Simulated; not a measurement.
The system is Al wire along [110], 7 atoms a period.

The structure is that after relaxation.

The cell holds 7 atoms: 7 Al. Its edges and angles: a = 10.840 Å, b = 12.513 Å, c = 2.525 Å, α = 90.0°, β = 90.0°, γ = 90.0°. Vacuum lies along a and b. The structure's axis is c.

```
Al
1.0
    10.84000    0.00000    0.00000
     0.00000   12.51300    0.00000
     0.00000    0.00000    2.52468
Al
7
Cartesian
  5.4200 3.4359 0.0000
  5.4200 6.2567 0.0000
  3.2649 4.8820 1.2623
  3.2649 7.6314 1.2623
  7.5751 4.8820 1.2623
  7.5751 7.6314 1.2623
  5.4200 9.0775 0.0000
```

Computed with an electronic-structure code: DFT PBE, plane waves, PAW; relaxation at a fixed period. Run with stretch 0.97, cutoff 420 eV, 1×1×24 k-mesh, smearing width 0.05 eV. Values taken over the cell's volume include its vacuum.

Q: What does the calculation give for the electronic bands?

The cell holds 21 valence electrons, an odd number, so without spin polarisation at least one band is left partly filled and the system must be a metal. Of the bands kept, 4 cross the Fermi level on this path.

Electronic bands along the path, in eV, zero at the Fermi level:

```csv
point,band 8,band 9,band 10,band 11,band 12,band 13,band 14,band 15
Γ,-3.06,-2.75,-2.23,-1.12,-0.64,0.58,0.71,1.30
halfway,-1.72,-1.39,-0.87,0.13,0.69,1.63,2.03,2.09
Z,-1.53,0.03,0.23,0.33,0.61,1.43,1.87,2.20
```

Measured cost: 6.3 s on 4 threads of Arm Neoverse V1, shared host (relaxation of atoms and bands, PBE, Al, 7 atoms, k-mesh 1×1×24, cutoff 420 eV).

[Logs are printed without paths, hosts, clocks, repeated set-up lines and the standing remarks that a program may print on its own settings, such as how far it seeks lower states.]

[Hosts, paths, dates, database ids (printed as entryN), source tags and the programs' standing remarks are cut or masked in the printed files.]
